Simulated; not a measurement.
# MoSeO (2H monolayer (Janus)): the gap up the ladder of methods

What gap does each level of theory give for MoSeO (2H monolayer (Janus)), and in what time?

Program: an electronic-structure code. Level of theory: density functionals, hybrids and G0W0, plane waves, PAW. Results are calculated unless marked as measured.

This is a report of a sequence of runs, with most program output left out.

In doubt: masses and optical values from hybrid runs of this build are listed as unsure, which bears on the screening that GW takes from such a start.

## 1. The structure

The cell holds 3 atoms: 1 Mo, 1 O and 1 Se. Cell: a = 3.009 Å, b = 3.009 Å, c = 28.900 Å, α = 90.0°, β = 90.0°, γ = 120.0°. Vacuum lies along c.

The structure was relaxed with LDA. The runs that relaxed it are not among those shown. The Coulomb interaction is cut off across the vacuum.

The logs state that the PAW files were generated under PBE.

## 2. LDA on the 9×9×1 mesh

Levels along a band path and on the mesh show where this functional puts the band edges.

This step: DFT, LDA, plane waves, PAW; PAW set soft_1.

Input file input.yaml:

```yaml
crystal:
  lattice:
    - [3.0092173086, 0.0, 0.0]
    - [-1.5046086543, 2.6060586348, 0.0]
    - [0.0, 0.0, 28.9]
  atoms:
    - { symbol: Mo, position: [0.3333333333, 0.6666666667, 0.5115069025] }
    - { symbol: O, position: [0.6666666667, 0.3333333333, 0.5492521945] }
    - { symbol: Se, position: [0.6666666667, 0.3333333333, 0.4507478055] }
  periodic: [true, true, false]
kpoints:
  mp_grid: { grid: [9, 9, 1] }
  band_path:
    path:
      - [0, 0, 0]
      - [0.5, 0, 0]
      - [0.3333333333333, 0.3333333333333, 0]
      - [0, 0, 0]
    npoints: 10
hamiltonian:
  xc: lda
  pseudopotentials: { kind: paw, paw: { folder: soft_1 }, xc_functional: pbe }
scf:
  occupations: { method: fermi_dirac, width: 0.02 }
  n_extra_bands: 5
output:
  eigenvalues: true
  forces: true
  stress: true
  write_density: true
  write_potential: true
  elf: true
  volumetric_format: npy
```

On the command line:

```
> dft run input.yaml --threads 4 --pin off --max-ram 17510MiB --backend cpu --events-out ev --progress --plain --runs-dir out
```

It took 5.1 s on 4 threads of Arm Neoverse V1, shared host; peak memory 0.5 GiB.

Numbers from this step:

- filled bands: 18
- gap: 0.8790 eV
- valence top at: Γ
- conduction bottom at: K
- least direct gap: 2.116 eV
- cell height: 28.9 Å
- thickness between outer atoms: 2.847 Å
- ionisation potential (top face): 6.658 eV
- electron affinity (top face): 5.779 eV

Over mesh and path the gap is 0.879 eV, from k = Γ to k = (0.333, 0.333, 0.000). The least direct gap found is 2.116 eV, at k = (0.111, 0.111, 0.000). The program's warnings for this run: xc potential rough in thin density.

## 3. LDA+SOC on the 9×9×1 mesh

This run has two-component orbitals with spin-orbit coupling.

This step: DFT, LDA with spin-orbit coupling, plane waves, PAW; PAW set soft_1.

input.yaml, the sections that differ from step 2:

```yaml
hamiltonian:
  xc: lda
  pseudopotentials: { kind: paw_fr, paw: { folder: soft_1 }, xc_functional: pbe }
scf:
  occupations: { method: fermi_dirac, width: 0.02 }
  n_extra_bands: 10
magnetization:
  noncollinear: true
  spin_orbit: true
output:
  eigenvalues: true
  forces: true
  stress: true
# crystal, kpoints: as in step 2
```

Elapsed: 31 s, on 4 threads; peak memory 1.1 GiB.

Numbers from this step:

```
filled bands                    : 36
gap                             : 0.8641 eV
valence top at                  : Γ
conduction bottom at            : K
least direct gap                : 2.029 eV
cell height                     : 28.9 Å
thickness between outer atoms   : 2.847 Å
ionisation potential (top face) : 6.657 eV
electron affinity (top face)    : 5.792 eV
```

Over mesh and path the gap is 0.864 eV, from k = Γ to k = (0.333, 0.333, 0.000). The least direct gap found is 2.029 eV, at k = (0.333, 0.333, 0.000). LDA+SOC against LDA: 0.864 − 0.879 = −0.015 eV, with the same mesh, set of files (read in its fully relativistic form for the spin-orbit run) and cutoff, and both edges at the same k points.

## 4. r2SCAN on the 9×9×1 mesh

r2SCAN is a meta-GGA: it depends on the kinetic-energy density as well as on the density and its gradient.

This step: DFT, r2SCAN, plane waves, PAW; PAW set soft_1.

input.yaml, the sections that differ from step 3:

```yaml
kpoints:
  mp_grid: { grid: [9, 9, 1] }
  band_path:
    path:
      - [0.0, 0.0, 0.0]
      - [0.5, 0.0, 0.0]
      - [0.3333333333, 0.3333333333, 0.0]
      - [0.1111111111, 0.1111111111, 0.0]
    npoints: 1
hamiltonian:
  xc: r2scan
  pseudopotentials: { kind: paw, paw: { folder: soft_1 } }
scf:
  occupations: { method: fixed }
  n_extra_bands: 5
# crystal, output: as in step 3
# magnetization: removed
```

The job ended after 7.9 s (4 threads; peak memory 0.92 GiB).

Numbers from this step:

```
gap                             : 0.9963 eV
valence top at                  : Γ
conduction bottom at            : K
least direct gap                : 2.241 eV
ionisation potential (top face) : 6.575 eV
electron affinity (top face)    : 5.579 eV
```

Over mesh and listed points the gap is 0.996 eV, from k = Γ to k = (0.333, 0.333, 0.000). The least direct gap found is 2.241 eV, at k = (0.333, 0.333, 0.000). r2SCAN against LDA: 0.996 − 0.879 = +0.117 eV. The runs also differ in plane-wave cutoff (420 eV and 500 eV), so how much of this comes from the functional alone is not known. The program's warnings for this run: metallic iterate.

## 5. HSE06 on the 6×6×1 mesh

HSE06 mixes in a quarter of exact exchange at short range.

This step: DFT, HSE06, plane waves, PAW; PAW set soft_1.

input.yaml: that of step 4 with these lines changed.

```diff
@@ -11,3 +11,3 @@
 kpoints:
-  mp_grid: { grid: [9, 9, 1] }
+  mp_grid: { grid: [6, 6, 1] }
   band_path:
@@ -20,3 +20,3 @@
 hamiltonian:
-  xc: r2scan
+  xc: hse06
   pseudopotentials: { kind: paw, paw: { folder: soft_1 } }
@@ -25,5 +25,4 @@
   n_extra_bands: 5
+  convergence: { dr2_threshold: 1.0e-10 }
 output:
   eigenvalues: true
-  forces: true
-  stress: true
```

Elapsed: 55 s, on 4 threads; peak memory 2.8 GiB; 3.4 min of CPU time.

Numbers from this step:

| Quantity | Value |
| --- | --- |
| gap | 1.457 eV |
| valence top at | Γ |
| conduction bottom at | K |
| least direct gap | 2.726 eV |
| ionisation potential (top face) | 7.009 eV |
| electron affinity (top face) | 5.552 eV |
| exact-exchange fraction | 0.25 |

Over mesh and listed points the gap is 1.457 eV, from k = Γ to k = (0.333, 0.333, 0.000). The least direct gap found is 2.726 eV, at k = (0.333, 0.333, 0.000). HSE06 against LDA: 1.457 − 0.879 = +0.578 eV. The runs also differ in mesh (9×9×1 and 6×6×1), so how much of this comes from the functional alone is not known. The program's warnings for this run: metallic iterate.

## 6. PBE0 on the 6×6×1 mesh

PBE0 mixes in a quarter of exact exchange at all distances.

This step: DFT, PBE0, plane waves, PAW; PAW set soft_1.

input.yaml: that of step 5 with these lines changed.

```diff
@@ -20,3 +20,3 @@
 hamiltonian:
-  xc: hse06
+  xc: pbe0
   pseudopotentials: { kind: paw, paw: { folder: soft_1 } }
@@ -25,4 +25,7 @@
   n_extra_bands: 5
-  convergence: { dr2_threshold: 1.0e-10 }
 output:
   eigenvalues: true
+  write_density: true
+  write_potential: true
+  elf: true
+  volumetric_format: npy
```

Elapsed: 52 s, on 4 threads; peak memory 2.7 GiB; 3.2 min of CPU time.

This step gave:

- gap: 2.145 eV
- valence top at: Γ
- conduction bottom at: K
- least direct gap: 3.426 eV
- ionisation potential (top face): 7.375 eV
- electron affinity (top face): 5.230 eV
- exact-exchange fraction: 0.25

Over mesh and listed points the gap is 2.145 eV, from k = Γ to k = (0.333, 0.333, 0.000). The least direct gap found is 3.426 eV, at k = (0.333, 0.333, 0.000). PBE0 against HSE06: 2.145 − 1.457 = +0.688 eV, with the same mesh, files and cutoff, and both edges at the same k points. The program's warnings for this run: metallic iterate; xc potential rough in thin density.

## 7. G0W0@LDA, 6×6×1 mesh, 439 empty bands, screening to 90 eV, PAW set soft_1 files

G0W0 replaces the xc potential by a self-energy built once from the orbitals of the start. Levels are corrected in the window of bands that the input names, at points of the mesh.

This step: G0W0 on LDA, plane waves, PAW; PAW set soft_1.

Input file input.yaml:

```yaml
crystal:
  lattice:
    - [3.0092173086, 0.0, 0.0]
    - [-1.5046086543, 2.6060586348, 0.0]
    - [0.0, 0.0, 28.9]
  atoms:
    - { symbol: Mo, position: [0.3333333333, 0.6666666667, 0.5115069025] }
    - { symbol: O, position: [0.6666666667, 0.3333333333, 0.5492521945] }
    - { symbol: Se, position: [0.6666666667, 0.3333333333, 0.4507478055] }
  periodic: [true, true, false]
kpoints:
  mp_grid: { grid: [6, 6, 1] }
hamiltonian:
  xc: lda
  pseudopotentials: { kind: paw, paw: { folder: soft_1 }, xc_functional: pbe }
scf:
  occupations: { method: fixed }
  convergence: { dr2_threshold: 1.0e-10 }
gw:
  n_empty_bands: 439
  ecut_chi: 90.0
  qp_bands: [v2, c2]
  qp_kpoints: band_edges
  screening: { model: contour_deformation }
```

It took 4.1 min on 4 threads; peak memory 3.6 GiB.

Numbers from this step:

```yaml
bands_summed: 457
plane_waves_in_the_screening_matrix: 447
g0w0_gap_over_the_corrected_points: 1.655 eV
k_of_the_valence_top: 0, 0, 0
k_of_the_conduction_bottom: 0.3333, 0.3333, 0
starting_gap_on_the_mesh: 0.8798 eV
z_at_the_valence_top: 0.7092
z_at_the_conduction_bottom: 0.7107
least_direct_g0w0_gap_over_the_corrected_points: 2.865 eV
```

Over all 7 irreducible mesh points the G0W0 gap is 1.655 eV, from k = Γ to k = (0.333, 0.333, 0.000). The LDA gap of this run on the mesh is 0.880 eV. The two states that bound the G0W0 gap lie that far apart at the start, so the correction of the gap is 1.655 − 0.880 = +0.775 eV. The program's warnings for this run: metallic iterate.

## 8. G0W0@HSE06, 6×6×1 mesh, 204 empty bands, screening to 54 eV, PAW set soft_1 files

This step: G0W0 on HSE06, plane waves, PAW; PAW set soft_1.

input.yaml, the sections that differ from step 7:

```yaml
hamiltonian:
  xc: hse06
  pseudopotentials: { kind: paw, paw: { folder: soft_1 } }
scf:
  occupations: { method: fixed }
gw:
  n_empty_bands: 204
  ecut_chi: 54.0
  qp_bands: [v2, c2]
  qp_kpoints: band_edges
  screening: { model: contour_deformation }
# crystal, kpoints: as in step 7
```

Elapsed: 3.1 min, on 4 threads; peak memory 2.8 GiB; 11 min of CPU time.

This step gave:

```
bands summed                                    : 222
plane waves in the screening matrix             : 197
G0W0 gap over the corrected points              : 1.867 eV
k of the valence top                            : 0, 0, 0
k of the conduction bottom                      : 0.3333, 0.3333, 0
starting gap on the mesh                        : 1.457 eV
Z at the valence top                            : 0.7506
Z at the conduction bottom                      : 0.7496
least direct G0W0 gap over the corrected points : 3.188 eV
```

Over all 7 irreducible mesh points the G0W0 gap is 1.867 eV, from k = Γ to k = (0.333, 0.333, 0.000). The HSE06 gap of this run on the mesh is 1.457 eV. The two states that bound the G0W0 gap lie that far apart at the start, so the correction of the gap is 1.867 − 1.457 = +0.410 eV. G0W0@HSE06 against G0W0@LDA with 222 bands (a further run, in the table below): 1.867 − 1.684 = +0.183 eV, with the same mesh, files and cutoffs, and both edges at the same k points. The program's warnings for this run: metallic iterate.

## 9. All levels together

Each gap is the least one over the points named; times are wall times on shared hosts, not benchmarks. A G0W0 time includes the run's own self-consistent start. Runs with listed points see these and the mesh alone, so an edge that moves elsewhere is missed. Rows marked * are further runs, not shown as steps, whose inputs differ from the G0W0 step on the same start in the columns given; solver thresholds can differ too.

| level | mesh | files, cutoff | bands summed, screening | points | gap (eV) | valence top | conduction bottom | least direct gap (eV) | time |
| --- | --- | --- | --- | --- | --- | --- | --- | --- | --- |
| LDA | 9×9×1 | soft_1 PAW, 420 eV | - | mesh and path | 0.879 | Γ | (0.333, 0.333, 0.000) | 2.116 | 5.1 s |
| LDA+SOC | 9×9×1 | soft_1 PAW, 420 eV | - | mesh and path | 0.864 | Γ | (0.333, 0.333, 0.000) | 2.029 | 31 s |
| r2SCAN | 9×9×1 | soft_1 PAW, 500 eV | - | mesh and listed points | 0.996 | Γ | (0.333, 0.333, 0.000) | 2.241 | 7.9 s |
| HSE06 | 6×6×1 | soft_1 PAW, 420 eV | - | mesh and listed points | 1.457 | Γ | (0.333, 0.333, 0.000) | 2.726 | 55 s |
| PBE0 | 6×6×1 | soft_1 PAW, 420 eV | - | mesh and listed points | 2.145 | Γ | (0.333, 0.333, 0.000) | 3.426 | 52 s |
| G0W0@LDA* | 6×6×1 | soft_1 PAW, 420 eV | 90, 27 eV | all 7 irreducible mesh points | 1.890 | Γ | (0.333, 0.333, 0.000) | 2.870 | 15 s |
| G0W0@LDA* | 6×6×1 | soft_1 PAW, 420 eV | 222, 54 eV | all 7 irreducible mesh points | 1.684 | Γ | (0.333, 0.333, 0.000) | 2.879 | 52 s |
| G0W0@LDA | 6×6×1 | soft_1 PAW, 420 eV | 457, 90 eV | all 7 irreducible mesh points | 1.655 | Γ | (0.333, 0.333, 0.000) | 2.865 | 4.1 min |
| G0W0@LDA* | 6×6×1 | soft_1 PAW, 420 eV | 825, 135 eV | all 7 irreducible mesh points | 1.676 | Γ | (0.333, 0.333, 0.000) | 2.878 | 18 min |
| G0W0@LDA* | 9×9×1 | soft_1 PAW, 420 eV | 222, 54 eV | 11 of 12 irreducible mesh points | 1.683 | Γ | (0.333, 0.333, 0.000) | 2.877 | 2.8 min |
| G0W0@LDA* | 3×3×1 | soft_1 PAW, 420 eV | 222, 54 eV | all 3 irreducible mesh points | 1.598 | Γ | (0.333, 0.333, 0.000) | 2.746 | 14 s |
| G0W0@HSE06 | 6×6×1 | soft_1 PAW, 420 eV | 222, 54 eV | all 7 irreducible mesh points | 1.867 | Γ | (0.333, 0.333, 0.000) | 3.188 | 3.1 min |

## 10. Results

| Quantity | Value |
| --- | --- |
| LDA, over mesh and path | 0.879 eV |
| LDA+SOC, over mesh and path | 0.864 eV |
| r2SCAN, over mesh and listed points | 0.996 eV |
| HSE06, over mesh and listed points | 1.457 eV |
| PBE0, over mesh and listed points | 2.145 eV |
| G0W0@LDA (457 bands, 6×6×1), over all 7 irreducible mesh points | 1.655 eV |
| G0W0@HSE06, over all 7 irreducible mesh points | 1.867 eV |
| known limits | finite bands, screening cutoff and k mesh; no spin-orbit coupling in G0W0; screening cutoff under 40 eV in some runs; crude mesh |

What this shows: The rows run from 0.864 eV (LDA+SOC) to 2.145 eV (PBE0). They differ in mesh, plane-wave cutoff, bands and screening cutoff of G0W0 and the points over which the gap was sought as well as in level, so only pairs that share these are like for like. LDA+SOC against LDA: 0.864 − 0.879 = −0.015 eV, with the same mesh, set of files (read in its fully relativistic form for the spin-orbit run) and cutoff, and both edges at the same k points. PBE0 against HSE06: 2.145 − 1.457 = +0.688 eV, with the same mesh, files and cutoff, and both edges at the same k points. G0W0@HSE06 against G0W0@LDA with 222 bands: 1.867 − 1.684 = +0.183 eV, with the same mesh, files and cutoffs, and both edges at the same k points. G0W0@LDA (457 bands, 6×6×1) moves the gap of its own start on the mesh by 1.655 − 0.880 = +0.775 eV, between the same two levels. Both edges that LDA shows over mesh and path lie at k points where levels were corrected. Levels at other points were not corrected, so a lower G0W0 gap elsewhere in the zone is not ruled out. G0W0@HSE06 moves the gap of its own start on the mesh by 1.867 − 1.457 = +0.410 eV, between the same two levels. Both edges that HSE06 shows over mesh and listed points lie at k points where levels were corrected. Levels at other points were not corrected, so a lower G0W0 gap elsewhere in the zone is not ruled out. What spin-orbit coupling does to the G0W0 levels was not computed, so no sum with the G0W0 gap is formed. For G0W0@LDA: from 90 bands and 27 eV to 825 bands and 135 eV the gap moves by 1.676 − 1.890 = −0.214 eV (rung by rung 1.890, 1.684, 1.655, 1.676 eV); bands and screening cutoff rise together, so their parts are not told apart. The gap turns back along the series (1.890, 1.684, 1.655, 1.676 eV), so no line is drawn and the limit is not known. The other G0W0 rows are shown at one basis each (222 bands), so their distance from the limit is not known here. With the 9×9×1 mesh in place of the 6×6×1 mesh and all else as in the G0W0@LDA row with 222 bands, the gap differs by 1.683 − 1.684 = −0.001 eV, and that of the start by 0.879 − 0.880 = −0.001 eV. With the 3×3×1 mesh in place of the 6×6×1 mesh and all else as in the G0W0@LDA row with 222 bands, the gap differs by 1.598 − 1.684 = −0.086 eV, and that of the start by 0.888 − 0.880 = +0.008 eV. For G0W0@LDA (457 bands, 6×6×1): the program's warnings for this run: metallic iterate. For G0W0@HSE06: the program's warnings for this run: metallic iterate. For the further run with 90 bands on the 6×6×1 mesh, the program warns: metallic iterate. For the further run with 222 bands on the 6×6×1 mesh, the program warns: metallic iterate. For the further run with 825 bands on the 6×6×1 mesh, the program warns: metallic iterate. For the further run with 222 bands on the 9×9×1 mesh, the program warns: metallic iterate. For the further run with 222 bands on the 3×3×1 mesh, the program warns: metallic iterate. The G0W0 runs are scalar-relativistic. G0W0 is shown with one set of atomic data (soft_1 PAW), so the error from the files is not known here. A screening cutoff under 40 eV is crude: G0W0@LDA with 90 bands at 27 eV. The 3×3×1 mesh is crude for this cell: the images of its supercell lie only 9 Å apart.

[Paths, hosts, dates, memory and timing lines, banners, echoed tables and standing remarks are left out of the program output.]

[Logs are printed without paths, hosts, clocks, repeated set-up lines and the standing remarks that a program may print on its own settings, such as how far it seeks lower states.]

[Runs of the session that timed out or met a known fault of the program may be left out.]

[Cells called generated may have been cut or substituted from an entry of the Crystallography Open Database or the Materials Project.]

[Hosts, paths, dates, database ids (printed as entryN), source tags and the programs' standing remarks are cut or masked in the printed files.]
